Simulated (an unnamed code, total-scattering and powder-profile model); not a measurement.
# NaBr₆N: what the settings do to G(r)

Space group R-3m (no. 166), a = 10.0378 Å, c = 6.6654 Å.

| site | atom | x | y | z |
| --- | --- | --- | --- | --- |
| 18h | Br | 0.2159 | 0.7841 | 0.4742 |
| 3b | Na | 0 | 0 | 1/2 |
| 3a | N | 0 | 0 | 0 |

The structure is made up (other elements in a known structure type) and was relaxed with DFT (PBEsol) in that symmetry; it need not be stable.

G(r) = 4πr[ρ(r) − ρ₀] is calculated in real space: each pair gives a Gaussian of variance (Ui + Uj)(1 − δ₂/r² + Qbroad²r²) and weight bi bj/⟨b⟩², damped by exp(−(Qdamp r)²/2) and cut at Qmax. Base settings: neutron weights, Uiso Br 0.0098, Na 0.0121, N 0.012 Å², Qmax 35 Å⁻¹, Qdamp 0.01 Å⁻¹, Qbroad 0 Å⁻¹, δ₂ 1 Å², r up to 10.0 Å.

Maxima of clear prominence from the shortest distance on (24 at most), r in Å (G in Å⁻²): 2.44 (2.0), 3.85 (1.4), 5.15 (2.8), 6.20 (-0.2), 7.20 (1.7), 7.81 (1.7), 8.78 (-0.6), 9.37 (0.9), 9.91 (2.2).

Change: Qmax to 12.

Maxima: 2.44 (1.6), 3.84 (1.3), 5.15 (2.6), 6.22 (-0.5), 7.22 (1.8), 7.82 (1.8), 8.79 (-0.5), 9.37 (1.0), 9.90 (2.2). Against the base, the maximum nearest 2.44 Å goes from 2.0 to 1.6 Å⁻² (shells may merge or split there), the r.m.s. of G beyond 7.0 Å goes from 1.18 to 1.19, the largest change of G is -0.3 Å⁻², at 2.5 Å and the ripple well below the shortest distance goes from 0.00 to 0.06. Qmax sets the resolution: a lower cut widens all peaks alike and adds ripples of period 2π/Qmax.

Change: Qmax to 8.

Maxima: 2.42 (1.1), 3.72 (1.1), 5.24 (2.4), 6.18 (-0.6), 7.85 (1.5), 9.74 (1.5). Against the base, the maximum nearest 2.44 Å goes from 2.0 to 1.1 Å⁻² (shells may merge or split there), the r.m.s. of G beyond 7.0 Å goes from 1.18 to 1.09, the largest change of G is -1.2 Å⁻², at 9.9 Å and the ripple well below the shortest distance goes from 0.00 to 0.21. Qmax sets the resolution: a lower cut widens all peaks alike and adds ripples of period 2π/Qmax.

Change: the radiation to x-rays.

Maxima: 2.51 (0.5), 3.87 (2.8), 5.47 (2.4), 6.21 (0.1), 7.17 (3.4), 8.05 (0.5), 8.78 (0.8), 9.37 (2.5), 9.93 (2.8). Against the base, the maximum nearest 2.44 Å goes from 2.0 to 0.5 Å⁻² (shells may merge or split there), the r.m.s. of G beyond 7.0 Å goes from 1.18 to 1.68 and the largest change of G is -3.0 Å⁻², at 7.8 Å. Distances stay, weights change with bi bj.

Change: Qdamp to 0.005.

Maxima: 2.44 (2.0), 3.85 (1.4), 5.15 (2.8), 6.20 (-0.2), 7.20 (1.7), 7.81 (1.7), 8.78 (-0.6), 9.37 (0.9), 9.91 (2.2). Against the base, the maximum nearest 2.44 Å goes from 2.0 to 2.0 Å⁻² (shells may merge or split there), the r.m.s. of G beyond 7.0 Å goes from 1.18 to 1.18 and the largest change of G is +0.0 Å⁻², at 9.9 Å. Qdamp scales G by exp(−(Qdamp r)²/2), so it lowers the near peaks least.

**Question.** One more setting was changed from the base, and the maxima became 2.43 (3.5), 2.89 (-0.4), 3.31 (0.5), 3.86 (1.6), 5.15 (3.0), 6.20 (-0.1), 7.20 (1.7), 7.81 (1.7), 8.78 (-0.6), 9.37 (0.9), 9.91 (2.2). Which, and how?

Against the base, the maximum nearest 2.44 Å goes from 2.0 to 3.5 Å⁻² (shells may merge or split there), the r.m.s. of G beyond 7.0 Å goes from 1.18 to 1.19 and the largest change of G is +1.4 Å⁻², at 2.4 Å. The change: δ₂ to 4. δ₂ narrows mostly the nearest peaks, as correlated motion does.

Measured cost of a run of the study that this comes from (unnamed code, cell relaxation, PBEsol, NaBr6N, 8 atoms, k-mesh 5×5×5, cutoff 420 eV): 26 s on 4 threads of Arm Neoverse V2, shared host.

[A formula made up here can match a known compound.]
